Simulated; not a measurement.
**Phonons of Hf3AgN antiperovskite**

The plan: relax Hf3AgN antiperovskite, check its phonons, and, if the lattice is stable, compute its Eliashberg function and ρ(T).

Program: an electronic-structure code. Level of theory: DFT PBE, scalar-relativistic, plane waves, PAW. Results are calculated unless marked as measured.

The structure was built from a prototype and need not be the compound's stable phase.

**1. The structure**

It takes space group Pm-3m (No. 221, cubic). Conventional cell: a = 4.455 Å, b = 4.455 Å, c = 4.455 Å, α = 90.00°, β = 90.00°, γ = 90.00°. Nearest to Ag lie 12 Hf at 3.15 Å. Nearest to Hf lie 2 N at 2.23 Å. Nearest to N lie 6 Hf at 2.23 Å. Farther neighbours and most contacts between anions are not listed.

Structure file:

```
Ag Hf N
1.0
     4.45545    0.00000    0.00000
     0.00000    4.45545    0.00000
     0.00000    0.00000    4.45545
Ag Hf N
1 3 1
Cartesian
  0.0000 0.0000 0.0000
  2.2277 2.2277 0.0000
  2.2277 0.0000 2.2277
  0.0000 2.2277 2.2277
  2.2277 2.2277 2.2277
```

**2. Relaxation**

The structure is brought to rest under this functional.

The input, input.yaml:

```yaml
crystal:
  lattice:
    - [4.45545, 0.0, 0.0]
    - [0.0, 4.45545, 0.0]
    - [0.0, 0.0, 4.45545]
  atoms:
    - { symbol: Ag, position: [0.0, 0.0, 0.0] }
    - { symbol: Hf, position: [0.5, 0.5, 0.0] }
    - { symbol: Hf, position: [0.5, 0.0, 0.5] }
    - { symbol: Hf, position: [0.0, 0.5, 0.5] }
    - { symbol: "N", position: [0.5, 0.5, 0.5] }
kpoints:
  mp_grid: { grid: [6, 6, 6] }
hamiltonian:
  xc: pbe
scf:
  occupations: { method: gaussian, width: 0.1 }
output:
  forces: true
  stress: true
  eigenvalues: true
relax:
  adjacent_minimum: "off"
  f_tol: 0.005
  max_steps: 80
  cell: { stress_tol: 0.05 }
```

The run is started by

```bash
dft run input.yaml --threads 4 --pin off --max-ram 16384MiB --backend cpu --events-out ev --progress --plain --runs-dir out
```

Numbers of over 12 decimals in the logs are rounded to 6 here.

Log:

```text
Engine: dft, aarch64-unknown-linux-gnu
Pseudopotentials: kind: paw
Pseudopotential: Ag, paw, valence charge 19, recommended cutoff 420 eV (normal), Ag.paw
Pseudopotential: Hf, paw, valence charge 26, recommended cutoff 420 eV (normal), Hf.paw
Pseudopotential: N, paw, valence charge 5, recommended cutoff 420 eV (normal), N.paw
Functional definition: PBE
  parameter kappa = 0.804
  parameter beta = 0.066725
  exchange = pbe_x(kappa = kappa, mu = beta*pi^2/3)
  correlation = pbe_c(beta = beta)
Crystal: 5 atoms, lattice volume = 88.445 Å³
Basis set: ecut = 420 eV, 1743 PW (Γ), exchange–correlation on 60×60×60 points (8 copies of the dense FFT grid, shifted against one another)
Bands: 62, of which v1, the nominal top of the filled ones, is band 51 counted from 1 (50 counted from 0)
Symmetry: 48 space group operations
Space group: Pm-3m (ITA 221), of the structure as read, at distance tolerance 4.5e-5 Å
k-points: 20 of 216
Non-local potential: Ag, projectors of the file, l = 0: 3, l = 1: 2, l = 2: 2, l = 3: 1
Non-local potential: Hf, projectors of the file, l = 0: 3, l = 1: 2, l = 2: 2, l = 3: 3
Non-local potential: N, projectors of the file, l = 0: 2, l = 1: 2, l = 2: 1
PAW form: soft (Blöchl's): semilocal exchange-correlation on the pseudo side does not see the compensation charge
PAW one-centre angular grid: Ag, 590 points (default); XC on 64 Gauss nodes
PAW one-centre angular grid: Hf, 590 points (default); XC on 64 Gauss nodes
PAW one-centre angular grid: N, 110 points (default); XC on 64 Gauss nodes
Initial density: superposition of atomic densities (neutral atoms: chi_scale 0, normalization atom), corrected by the library's trained network
Initial wavefunctions: pseudopotential atomic-orbital guess
Functional: x = pbe(κ = 0.804, μ = 0.219515), c = pbe(β = 0.066725)
SCF iter   1: F=—  HF=-55142.089549 eV  |F-HF|=—  |Δ(HF+E_count)|=         —  Δρ=4.51e-3  dr2=2.35e-2  ethr=1.77e-3  ⟨swp⟩=5.0  Hψ=3641  notcnv=0  defer=6
preconditioner: auto → Kerker (q_TF=auto, 2.794 Å⁻¹)  [metal: Δε(μ)=0.017 eV  Ē_g=16.696 eV  σ=0.100 eV  W_gap=0.09  n_scr=26 (ndim 8)  ℏωp=37.0 eV  f_vac=0.000  D(μ)=4.22/eV (n_scr^D=32)]
SCF iter   2: F=—  HF=-55142.086794 eV  |F-HF|=—  |Δ(HF+E_count)|=   2.75e-3  Δρ=2.87e-3  dr2=1.13e-2  ethr=2.31e-5  ⟨swp⟩=1.9  Hψ=1695  notcnv=0  defer=10
SCF iter   3: F=—  HF=-55142.084331 eV  |F-HF|=—  |Δ(HF+E_count)|=   2.46e-3  Δρ=8.97e-4  dr2=8.26e-4  ethr=1.11e-5  ⟨swp⟩=2.8  Hψ=1932  notcnv=0  defer=10
SCF iter   4: F=—  HF=-55142.083979 eV  |F-HF|=—  |Δ(HF+E_count)|=   3.52e-4  Δρ=4.11e-4  dr2=1.14e-4  ethr=8.10e-7  ⟨swp⟩=2.0  Hψ=2031  notcnv=0  defer=10
SCF iter   5: F=—  HF=-55142.083946 eV  |F-HF|=—  |Δ(HF+E_count)|=   3.28e-5  Δρ=1.49e-4  dr2=2.54e-5  ethr=1.12e-7  ⟨swp⟩=2.0  Hψ=1849  notcnv=0  defer=10
SCF iter   6: F=—  HF=-55142.084163 eV  |F-HF|=—  |Δ(HF+E_count)|=   2.17e-4  Δρ=5.52e-5  dr2=2.61e-6  ethr=2.49e-8  ⟨swp⟩=2.1  Hψ=2171  notcnv=0  defer=10
SCF iter   7: F=—  HF=-55142.084163 eV  |F-HF|=—  |Δ(HF+E_count)|=   1.71e-8  Δρ=1.60e-5  dr2=1.93e-7  ethr=2.56e-9  ⟨swp⟩=2.0  Hψ=1957  notcnv=0  defer=10
SCF iter   8: F=-55142.084163 eV  HF=-55142.084163 eV  |F-HF|=1.78e-8  |Δ(HF+E_count)|=   4.51e-9  Δρ=5.34e-6  dr2=2.40e-8  ethr=9.80e-11  ⟨swp⟩=9.2  Hψ=5436  notcnv=0
SCF 1 converged in 8 iterations: F = -55142.084163 eV  dr2 = 2.40e-8
  greatest PAW one-centre occupation: 1.001 electrons in one spin orbital (limit 2), on the Ag atom at site 0 (counted from 0), in its partial waves of l = 0
relax step   1: F+E_penalty+E_count = -55142.08416346 eV  Δ(F+E_penalty+E_count) = +0.000e0 eV  max|allowed force component| = 5.774e-29 eV/Å  Δτ_max = 0.0000 Å  P = -2.645 GPa  Ω = 88.445 Å³  (8 SCF iters, dr2 threshold 1.00e-7 eV, accepted)
Crystal: 5 atoms, lattice volume = 85.400 Å³
Initial density: handed on by an earlier stage of this run
Initial wavefunctions: those handed on with the density
iter 1 solved again at ethr=8.97e-5 eV; its pass at ethr=3.10e-3 eV (dr2=9.15e-2 eV) is discarded
SCF iter   1: F=—  HF=-55142.104530 eV  |F-HF|=—  |Δ(HF+E_count)|=         —  Δρ=7.61e-3  dr2=9.18e-2  ethr=8.97e-5  ⟨swp⟩=1.4  Hψ=4939  notcnv=0
preconditioner: auto → Kerker (q_TF=auto, 2.810 Å⁻¹)  [metal: Δε(μ)=0.012 eV  Ē_g=16.780 eV  σ=0.100 eV  W_gap=0.07  n_scr=26 (ndim 8)  ℏωp=37.7 eV  f_vac=0.000  D(μ)=4.99/eV (n_scr^D=56)]
SCF iter   2: F=—  HF=-55142.088600 eV  |F-HF|=—  |Δ(HF+E_count)|=   1.59e-2  Δρ=2.12e-3  dr2=8.81e-3  ethr=8.97e-5  ⟨swp⟩=2.0  Hψ=1464  notcnv=0
SCF iter   3: F=—  HF=-55142.086993 eV  |F-HF|=—  |Δ(HF+E_count)|=   1.61e-3  Δρ=1.21e-3  dr2=2.79e-3  ethr=8.64e-6  ⟨swp⟩=1.5  Hψ=1315  notcnv=0
SCF iter   4: F=—  HF=-55142.086227 eV  |F-HF|=—  |Δ(HF+E_count)|=   7.66e-4  Δρ=2.78e-4  dr2=1.06e-4  ethr=2.73e-6  ⟨swp⟩=2.0  Hψ=2243  notcnv=0
SCF iter   5: F=—  HF=-55142.086523 eV  |F-HF|=—  |Δ(HF+E_count)|=   2.96e-4  Δρ=1.30e-4  dr2=1.47e-5  ethr=1.04e-7  ⟨swp⟩=2.0  Hψ=2013  notcnv=0
SCF iter   6: F=—  HF=-55142.086518 eV  |F-HF|=—  |Δ(HF+E_count)|=   4.91e-6  Δρ=8.08e-5  dr2=4.27e-6  ethr=1.44e-8  ⟨swp⟩=2.0  Hψ=2167  notcnv=0
SCF iter   7: F=—  HF=-55142.086515 eV  |F-HF|=—  |Δ(HF+E_count)|=   2.78e-6  Δρ=2.51e-5  dr2=6.38e-7  ethr=4.19e-9  ⟨swp⟩=2.0  Hψ=2116  notcnv=0
SCF iter   8: F=-55142.086515 eV  HF=-55142.086515 eV  |F-HF|=3.64e-9  |Δ(HF+E_count)|=   1.69e-7  Δρ=6.80e-6  dr2=3.27e-8  ethr=4.90e-10  ⟨swp⟩=6.8  Hψ=4910  notcnv=0
SCF 2 converged in 8 iterations: F = -55142.086515 eV  dr2 = 3.27e-8
relax step   2: F+E_penalty+E_count = -55142.08651507 eV  Δ(F+E_penalty+E_count) = -2.352e-3 eV  max|allowed force component| = 2.183e-29 eV/Å  Δτ_max = 0.0000 Å  P = +2.901 GPa  Ω = 85.400 Å³  energy of the carried Pulay correction = +3.162e-3 eV  (8 SCF iters, dr2 threshold 5.00e-7 eV, rejected (line search))
Crystal: 5 atoms, lattice volume = 86.966 Å³
iter 1 solved again at ethr=2.37e-5 eV; its pass at ethr=3.10e-3 eV (dr2=2.42e-2 eV) is discarded
SCF iter   1: F=—  HF=-55142.103316 eV  |F-HF|=—  |Δ(HF+E_count)|=         —  Δρ=3.91e-3  dr2=2.48e-2  ethr=2.37e-5  ⟨swp⟩=1.1  Hψ=4834  notcnv=0
preconditioner: auto → Kerker (q_TF=auto, 2.802 Å⁻¹)  [metal: Δε(μ)=0.073 eV  Ē_g=16.766 eV  σ=0.100 eV  W_gap=0.37  n_scr=26 (ndim 8)  ℏωp=37.4 eV  f_vac=0.000  D(μ)=4.33/eV (n_scr^D=32)]
SCF iter   2: F=—  HF=-55142.098911 eV  |F-HF|=—  |Δ(HF+E_count)|=   4.41e-3  Δρ=1.12e-3  dr2=2.73e-3  ethr=2.37e-5  ⟨swp⟩=2.0  Hψ=1437  notcnv=0
SCF iter   3: F=—  HF=-55142.098404 eV  |F-HF|=—  |Δ(HF+E_count)|=   5.07e-4  Δρ=6.40e-4  dr2=7.94e-4  ethr=2.68e-6  ⟨swp⟩=1.9  Hψ=1295  notcnv=0
SCF iter   4: F=—  HF=-55142.098185 eV  |F-HF|=—  |Δ(HF+E_count)|=   2.20e-4  Δρ=1.44e-4  dr2=2.99e-5  ethr=7.78e-7  ⟨swp⟩=2.0  Hψ=2261  notcnv=0
SCF iter   5: F=—  HF=-55142.098463 eV  |F-HF|=—  |Δ(HF+E_count)|=   2.79e-4  Δρ=7.82e-5  dr2=5.71e-6  ethr=2.93e-8  ⟨swp⟩=2.0  Hψ=2056  notcnv=0
SCF iter   6: F=—  HF=-55142.098438 eV  |F-HF|=—  |Δ(HF+E_count)|=   2.50e-5  Δρ=4.08e-5  dr2=1.08e-6  ethr=5.60e-9  ⟨swp⟩=2.0  Hψ=2242  notcnv=0
SCF iter   7: F=—  HF=-55142.098438 eV  |F-HF|=—  |Δ(HF+E_count)|=   2.15e-7  Δρ=1.19e-5  dr2=1.69e-7  ethr=1.06e-9  ⟨swp⟩=2.1  Hψ=2099  notcnv=0
SCF iter   8: F=—  HF=-55142.098438 eV  |F-HF|=—  |Δ(HF+E_count)|=   3.96e-8  Δρ=3.59e-6  dr2=7.80e-9  ethr=1.65e-10  ⟨swp⟩=2.0  Hψ=2199  notcnv=0
SCF iter   9: F=—  HF=-55142.098438 eV  |F-HF|=—  |Δ(HF+E_count)|=   5.31e-9  Δρ=1.09e-6  dr2=7.94e-10  ethr=7.65e-12  ⟨swp⟩=2.0  Hψ=2245  notcnv=0
SCF iter  10: F=—  HF=-55142.098438 eV  |F-HF|=—  |Δ(HF+E_count)|=  1.60e-10  Δρ=2.51e-7  dr2=3.27e-11  ethr=1.00e-12  ⟨swp⟩=4.0  Hψ=5545  notcnv=0
SCF iter  11: F=-55142.098438 eV  HF=-55142.098438 eV  |F-HF|=1.46e-11  |Δ(HF+E_count)|=  2.91e-11  Δρ=6.19e-8  dr2=3.40e-12  ethr=1.00e-12  ⟨swp⟩=4.0  Hψ=4230  notcnv=0
SCF 3 converged in 11 iterations: F = -55142.098438 eV  dr2 = 3.40e-12
relax step   3: F+E_penalty+E_count = -55142.09843805 eV  Δ(F+E_penalty+E_count) = -1.427e-2 eV  max|allowed force component| = 6.469e-30 eV/Å  Δτ_max = 0.0000 Å  P = -0.079 GPa  Ω = 86.966 Å³  energy of the carried Pulay correction = +1.522e-3 eV  (11 SCF iters, accepted)
[...]
relax step   4: F+E_penalty+E_count = -55142.09849507 eV  Δ(F+E_penalty+E_count) = -5.702e-5 eV  max|allowed force component| = 2.046e-29 eV/Å  Δτ_max = 0.0000 Å  P = +0.002 GPa  Ω = 86.922 Å³  energy of the carried Pulay correction = +1.569e-3 eV  (5 SCF iters, dr2 threshold 1.55e-8 eV, accepted)
Initial wavefunctions: pseudopotential atomic-orbital guess (no wavefunctions were taken with the density)
iter 1 solved again at ethr=1.67e-8 eV; its pass at ethr=3.10e-3 eV (dr2=1.71e-5 eV) is discarded
SCF iter   1: F=—  HF=-55142.096760 eV  |F-HF|=—  |Δ(HF+E_count)|=         —  Δρ=5.91e-5  dr2=6.03e-7  ethr=1.67e-8  ⟨swp⟩=3.8  Hψ=7450  notcnv=0
SCF iter   2: F=—  HF=-55142.097005 eV  |F-HF|=—  |Δ(HF+E_count)|=   2.46e-4  Δρ=3.09e-5  dr2=2.88e-7  ethr=5.91e-10  ⟨swp⟩=3.2  Hψ=2428  notcnv=0
SCF iter   3: F=—  HF=-55142.097005 eV  |F-HF|=—  |Δ(HF+E_count)|=   7.34e-8  Δρ=1.81e-5  dr2=7.27e-8  ethr=2.83e-10  ⟨swp⟩=2.0  Hψ=1892  notcnv=0
SCF iter   4: F=—  HF=-55142.097005 eV  |F-HF|=—  |Δ(HF+E_count)|=   6.73e-8  Δρ=4.20e-6  dr2=1.02e-8  ethr=7.13e-11  ⟨swp⟩=2.3  Hψ=1976  notcnv=0
SCF iter   5: F=—  HF=-55142.097005 eV  |F-HF|=—  |Δ(HF+E_count)|=   2.79e-9  Δρ=1.06e-6  dr2=6.70e-10  ethr=1.00e-11  ⟨swp⟩=2.4  Hψ=2061  notcnv=0
SCF iter   6: F=—  HF=-55142.097005 eV  |F-HF|=—  |Δ(HF+E_count)|=  4.37e-10  Δρ=4.13e-7  dr2=1.72e-10  ethr=1.00e-12  ⟨swp⟩=2.0  Hψ=2210  notcnv=0
SCF iter   7: F=-55142.097005 eV  HF=-55142.097005 eV  |F-HF|=6.55e-11  |Δ(HF+E_count)|=  2.18e-11  Δρ=1.90e-7  dr2=4.61e-11  ethr=1.00e-12  ⟨swp⟩=5.3  Hψ=4705  notcnv=0
SCF 5 converged in 7 iterations: F = -55142.097005 eV  dr2 = 4.61e-11
relax step   5: F+E_penalty+E_count = -55142.09700532 eV  Δ(F+E_penalty+E_count) = +1.490e-3 eV  max|allowed force component| = 1.362e-29 eV/Å  Δτ_max = 0.0000 Å  P = -0.014 GPa  Ω = 86.922 Å³  stress off target by 1.39e-2 GPa  SCF on the basis re-selected at this cell (its energy is not comparable with the rows above)  (7 SCF iters)
basis re-selected at this cell: Δ(F+E_penalty+E_count) = +1.490e-3 eV, ΔP = -0.016 GPa vs the last step (what re-selecting the basis moved, of the pressure what is left beyond the Pulay correction that the steps carried, after the strain that the cell walked since its last selection, with what the two solves' SCF thresholds leave and, on support functions, any second-order correction that the steps lacked; it is no m [...]
SCF converged after 7 iterations
Free energy (F): -55142.097005 eV
Harris-Foulkes:  -55142.097005 eV  (|F-HF|=6.55e-11)
Internal energy: -55142.074321 eV  (E = F + TS)
E sigma→0 (E₀):  -55142.085663 eV
Entropy (-TS):   -0.022684 eV (-4.537 meV/atom)
Fermi energy:    19.813734 eV
--- Per-component energies (eV) ---
  E_band       = -68.753994
  E_kinetic    = 1927.441171
  E_local      = -17593.716182  (includes V_loc(G=0)·N_el)
  E_nonlocal   = -3610.893561
  E_hartree    = 8237.166322
  E_xc         = -1146.077190
  E_vxc        = -1111.491276  (∫ρ·V_xc dr)
  E_paw        = -24807.808278  (= ΣΔE_a)
  E_vpaw       = 3845.572776  (= ΣTr[D̂ρ^β])
  E_aug_tail   = 0.000417  (compensation charges beyond the density's cutoff)
  E_ewald      = -18148.187019
  E_smearing   = -0.022684  (= −TS)
  E_closure    = -0.000000  (closes the sum)
  Σ components = -55142.097005   (vs F -55142.097005, Δ=0.00e0)
--- Forces (eV/Å), atoms counted from 1 ---
  atom   1  Ag    -0.00000000    -0.00000000     0.00000000
  atom   2  Hf    -0.00000000    -0.00000000     0.00000000
  atom   3  Hf     0.00000000    -0.00000000     0.00000000
  atom   4  Hf    -0.00000000     0.00000000    -0.00000000
  atom   5  N     -0.00000000    -0.00000000     0.00000000
  max |Σ_I F_I| component: 1.60e-29 eV/Å
--- Stress (GPa, compression-positive) ---
       -0.013897      -0.000000       0.000000
       -0.000000      -0.013897      -0.000000
       -0.000000      -0.000000      -0.013897
  P = ⅓ Tr σ = -0.0139 GPa (-0.139 kbar)
--- Band table (eV; the first three rows and the last of 20) ---
  k-point 0: bands = [... 47 lower, 18.3913, 18.3913, 18.3913, 19.0306, 19.0306, 22.7477, 22.7477, 22.7477, ... 7 higher]
  k-point 1: bands = [... 47 lower, 18.3767, 18.5632, 18.5632, 18.6708, 19.2332, 21.7765, 21.9647, 21.9647, ... 7 higher]
  k-point 2: bands = [... 47 lower, 17.4605, 18.3444, 18.7070, 18.7070, 19.8501, 21.0176, 21.8699, 21.8699, ... 7 higher]
  k-point 19: bands = [... 47 lower, 19.6919, 19.6919, 19.6919, 20.4373, 20.4373, 20.4373, 20.5954, 20.5954, ... 7 higher]
--- Relaxed structure (4 steps of the walk, 3 accepted, 1 SCFs on fresh bases) ---
  F+E_penalty+E_count = -55142.09700532 eV   max|allowed force component| = 1.362e-29 eV/Å   (the final SCF, on the basis selected at the relaxed cell)
  cell:  # Å, volume = 86.9215 Å³
    - [4.429715, 0, 0]
    - [0, 4.429715, 0.0]
    - [0, 0.0, 4.429715]
  atoms:
    - { symbol: Ag, position: [0, 0, 0] }
    - { symbol: Hf, position: [0.5, 0.5, 0] }
    - { symbol: Hf, position: [0.5, 0, 0.5] }
    - { symbol: Hf, position: [0, 0.5, 0.5] }
    - { symbol: N, position: [0.5, 0.5, 0.5] }
```

The job ended after 10 s (4 threads of Arm Neoverse V1, shared host; peak memory 0.51 GiB).

Relaxation path:

```csv
step,energy less that of the first step (eV),largest force component (eV/Å),pressure (GPa),volume (Å³)
1,0.0000,0.0000,-2.65,88.45
2,-0.0024,0.0000,2.90,85.40
3,-0.0143,0.0000,-0.08,86.97
4,-0.0143,0.0000,0.00,86.92
5*,-0.0128,0.0000,-0.01,86.92
```

Relaxation steps marked * repeat the geometry before them on a plane-wave basis chosen anew for their cell, so energy and pressure can jump there. Relaxation step 2 was tried and not accepted.

Forces are held to the 48 operations that the run works with; a distortion that breaks them can't arise in this run.

```csv
"conventional cell, symmetrised",before,after,change
a (Å),4.455,4.430,-0.6 %
b (Å),4.455,4.430,-0.6 %
c (Å),4.455,4.430,-0.6 %
volume (Å³/atom),17.69,17.38,-1.7 %
```

This step gave:

| Property | Result |
| --- | --- |
| pressure | -0.01390 GPa |
| volume per atom | 17.38 Å³ |
| metallic on mesh | yes |
| gap on the k-mesh | 0 eV |

The largest force is now zero by symmetry and the largest stress component 0.014 GPa, small enough for phonons.

(Continued in part 2 of 2.)

[Logs are printed without paths, hosts, clocks, repeated set-up lines and the standing remarks that a program may print on its own settings, such as how far it seeks lower states.]

[Hosts, paths, dates, database ids (printed as entryN), source tags and the programs' standing remarks are cut or masked in the printed files.]
